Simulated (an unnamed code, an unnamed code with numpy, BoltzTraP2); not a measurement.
## MgSnTe2 (invented, CuAu-ordered zincblende type): hole mobility, acoustic against temperature, fitted and tested on a withheld row

System: MgSnTe2 (invented, CuAu-ordered zincblende type), 1 Mg, 1 Sn and 2 Te in the cell, space group P-4m2. Cell as run: a = 4.790, b = 4.790, c = 7.047 Å, angles 90.0, 90.0, 90.0°, 4 atoms. From the study “What limits the mobility in MgSnTe2 (invented, CuAu-ordered zincblende type)”.

Method: DFT PBE, scalar-relativistic, plane waves, PAW (unnamed code). Settings shared by all rows: cutoff 420 eV. The relaxation-time mobilities include in-scattering, computed again from the inputs after a first pass without it. The continuum model cannot tell whether a carrier traps itself on a few atoms, as holes do in many halides and oxides. Two models stand side by side: the polaron model dresses the carrier and counts polar modes alone, while the relaxation-time model keeps the bare mass and adds acoustic and impurity scattering, so their mobilities need not agree. Hellwarth's formula also reads low where kT is well under the phonon energy, by about 3kT/2ħω. These are closed-form models on parabolic, isotropic bands, good for trends.

Models at n = N_ionised = 1e16 cm^-3; no intervalley or optical deformation scattering.

Results; the value marked ? is withheld:

```tsv
temperature (K)	hole mobility, acoustic (cm²/Vs)
100	8290
150	4520
200	2930
300	1600
400	?
500	742
700	448
```

**Question.** Choose a law, fit it, and give the withheld hole mobility, acoustic (temperature = 400 K).

**Law.** Phonon-limited mobilities often follow a power of the temperature over a limited range, a straight line of ln μ against ln T. Only rows from 200 K up are used. In symbols, ln μ = c0 + c1 ln T, with hole mobility, acoustic in cm²/Vs.

**Fit.** Least squares on 4 rows: the means are 5.94195 for ln T and 7.01867 for ln μ; the sums about the means are Sxx = 0.916402 and Sxy = -1.37439. So c1 = Sxy/Sxx = -1.4998 and c0 = 7.01867 − c1 × 5.94195 = 15.93.

```tsv
temperature (K)	ln T	ln μ	computed	fit	computed − fit
200	5.2983	7.9828	2930	2932.5	-2.5
300	5.7038	7.3778	1600	1596.3	3.7
500	6.2146	6.6093	742	742.0	0.0
700	6.5511	6.1048	448	447.9	0.1
```

The exponent is c1 = -1.5, so μ goes as T^-1.5 over this range. This recovers the T^(−3/2) law that the deformation-potential formula has built in.

**Prediction.** At temperature = 400 K, ln T = 5.9915, the fit gives ln μ = 6.9439, so the law predicts 1036.9 cm²/Vs. The computed value is 1040 cm²/Vs, 3.1 above the prediction (0.3 % of it). The row lies between fitted rows, so this is an interpolation.

Wall times in the study that this comes from, which may hold more runs than are used here (MgSnTe2, 4 atoms), all on 2 threads of Intel Xeon 6975P-C (Granite Rapids), shared host:

| program | run | level | k-mesh | cutoff | dense mesh | runs | wall time |
| --- | --- | --- | --- | --- | --- | --- | --- |
| unnamed code | SCF | PBE | 4×4×4 | 420 eV | – | 1 | 3.1 s |
| unnamed code | cell relaxation | PBE | 4×4×4 | 420 eV | – | 1 | 8.3 s |
| unnamed code | cell relaxation | PBE | 8×8×6 | 420 eV | – | 2 | 38 to 45 s each |
| unnamed code | SCF, dense-mesh levels and bands, from a saved state | PBE | 8×8×6 | 420 eV | 12×12×8 | 1 | 25 s |
| unnamed code | SCF and states at listed k-points, from a saved state | PBE | 8×8×6 | 420 eV | – | 3 | 8.9 to 35 s each |
| BoltzTraP2 | BoltzTraP2 interpolation and integration | PBE | – | – | 12×12×8 | 1 | 4.5 s |
| unnamed code | relaxation of atoms and states at listed k-points | PBE | 6×6×4 | 420 eV | – | 6 | 12 to 23 s each |
| unnamed code | SCF | PBE | 6×6×4 | 420 eV | – | 1 | 5.1 s |
| unnamed code | DFPT phonons | PBE | 8×8×6 | 420 eV | – | 1 | 5.6 min |
| unnamed code | SCF | PBE, spin-orbit | 8×8×6 | 420 eV | – | 1 | 47 s |
| unnamed code | SCF, dense-mesh levels and bands, from a saved state | PBE, spin-orbit | 8×8×6 | 420 eV | 10×10×8 | 1 | 2.4 min |
| unnamed code | SCF and states at listed k-points, from a saved state | PBE, spin-orbit | 8×8×6 | 420 eV | – | 3 | 52 s to 3.9 min each |
| BoltzTraP2 | BoltzTraP2 interpolation and integration | PBE, spin-orbit | – | – | 10×10×8 | 1 | 3.3 s |

[Launcher and loader lines and one remark on files are left out of these logs.]

[Logs are printed without paths, hosts, clocks, repeated set-up lines and the standing remarks that a program may print on its own settings, such as how far it seeks lower states.]

[Hosts, paths, dates, database ids (printed as entryN), source tags and the programs' standing remarks are cut or masked in the printed files.]
